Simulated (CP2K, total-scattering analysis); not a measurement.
# PbCl2: neutron weights and totals by hand

A simulated model of PbCl2 at 850 K, fixed volume, from ab initio molecular dynamics with CP2K (PBE, Gaussian and plane waves, DZVP-MOLOPT-SR basis, GTH potentials, 280 Ry, CSVR thermostat, no spin, fixed volume). The average runs over 3.1 ps of 72 atoms, so shells between rare elements are rough. Mean temperature 857 K, largest m.s.d. 2.71 Å², energy drift +14 meV an atom (last third less first, no steady trend); the first quarter of the run is discarded. Preparation: a classical melt of ZrO2 with the elements renamed and the cell rescaled, then 0.7 ps at 980 K with a cheaper basis (mean temperature of the first stage 942 K), too short to forget the start in full. So short a stretch relaxes bonds and nearest shells but still remembers its start. It is a liquid. Spin–orbit coupling is left out. Atom fractions Pb 0.3333, Cl 0.6667; masses Pb 207.200, Cl 35.450 u; density 4.9000 g/cm³; coherent lengths Pb 9.4024, Cl 9.5792 fm. Faber–Ziman partials at a few Q:

| Q (Å⁻¹) | S Pb–Pb | S Cl–Cl | S Pb–Cl |
| --- | --- | --- | --- |
| 2.00 | -0.103 | 1.917 | 0.776 |
| 2.30 | 0.605 | 1.447 | 1.852 |
| 4.70 | 1.037 | 0.936 | 1.240 |

The pair function g(PbCl), r in Å, every 0.06 Å up to its first minimum: 2.37 0.03, 2.43 0.09, 2.49 0.31, 2.55 0.90, 2.61 1.64, 2.67 2.75, 2.73 3.32, 2.79 3.71, 2.85 4.02, 2.91 3.95, 2.97 3.70, 3.03 3.35, 3.09 2.95, 3.15 2.48, 3.21 2.10, 3.27 1.85, 3.33 1.60, 3.39 1.39, 3.45 1.07, 3.51 0.95, 3.57 0.85, 3.63 0.71, 3.69 0.69, 3.75 0.66, 3.81 0.58, 3.87 0.58, 3.93 0.53, 3.99 0.48, 4.05 0.49, 4.11 0.53, 4.17 0.46, 4.23 0.50.

**Tasks.** (a) The number density. (b) The neutron weights. (c) The neutron S(Q) at the listed Q. (d) The Bhatia–Thornton terms S_NN and S_CC there. (e) The number of Cl around Pb.

(a) The mean mass is 0.3333×207.200 + 0.6667×35.450 = 92.694 u, so ρ₀ = 4.9000/(92.694 × 1.66054) = 0.03183 Å⁻³.

(b) ⟨b⟩ = 0.3333×9.4024 + 0.6667×9.5792 = 9.520 fm. The weight of a pair is ci cj bi bj (2 − δij)/⟨b⟩²: Pb–Pb 0.108, Cl–Cl 0.450, Pb–Cl 0.442; they sum to 1.000.

(c) S = 1 + Σ w (Sij − 1). At 2.00 Å⁻¹: 1 − 0.120 + 0.413 − 0.099 = 1.194; Cl–Cl pushes up most; Pb–Pb pulls down most. At 2.30 Å⁻¹: 1 − 0.043 + 0.201 + 0.376 = 1.534; Pb–Cl pushes up most; Pb–Pb pulls down most. At 4.70 Å⁻¹: 1 + 0.004 − 0.029 + 0.106 = 1.081; Pb–Cl pushes up most; Cl–Cl pulls down most.

(d) S_NN = c₁²S₁₁ + c₂²S₂₂ + 2c₁c₂S₁₂ and S_CC = c₁c₂[1 + c₁c₂(S₁₁ + S₂₂ − 2S₁₂)], with 1 = Pb: 2.00 Å⁻¹: S_NN = 1.19, S_CC/(c₁c₂) = 1.06; 2.30 Å⁻¹: S_NN = 1.53, S_CC/(c₁c₂) = 0.63; 4.70 Å⁻¹: S_NN = 1.08, S_CC/(c₁c₂) = 0.89. A random mixture has S_CC/(c₁c₂) = 1; a value well above it means concentration waves of period 2π/Q: alternation near the main peak or below it, clustering toward Q = 0.

(e) n = 4πρ₀ c(Cl) Σ r² g Δr. The sum Σ r² g over the listed points is 480.4 Å², so n = 4π × 0.03183 × 0.6667 × 480.4 × 0.06 = 7.69; counting pairs in the frames up to 4.26 Å gives 7.67; the coarse grid accounts for the difference. By balance, each Cl has n c(Pb)/c(Cl) = 3.84 Pb.

Measured cost of this study's runs, whether or not they are used above (CP2K, dynamics, PBE, PbCl2, 72 atoms), all on 4 MPI ranks of Arm Neoverse V1, shared host:

| basis | wall time |
| --- | --- |
| SZV | 14 min |
| DZVP | 2.1 h |
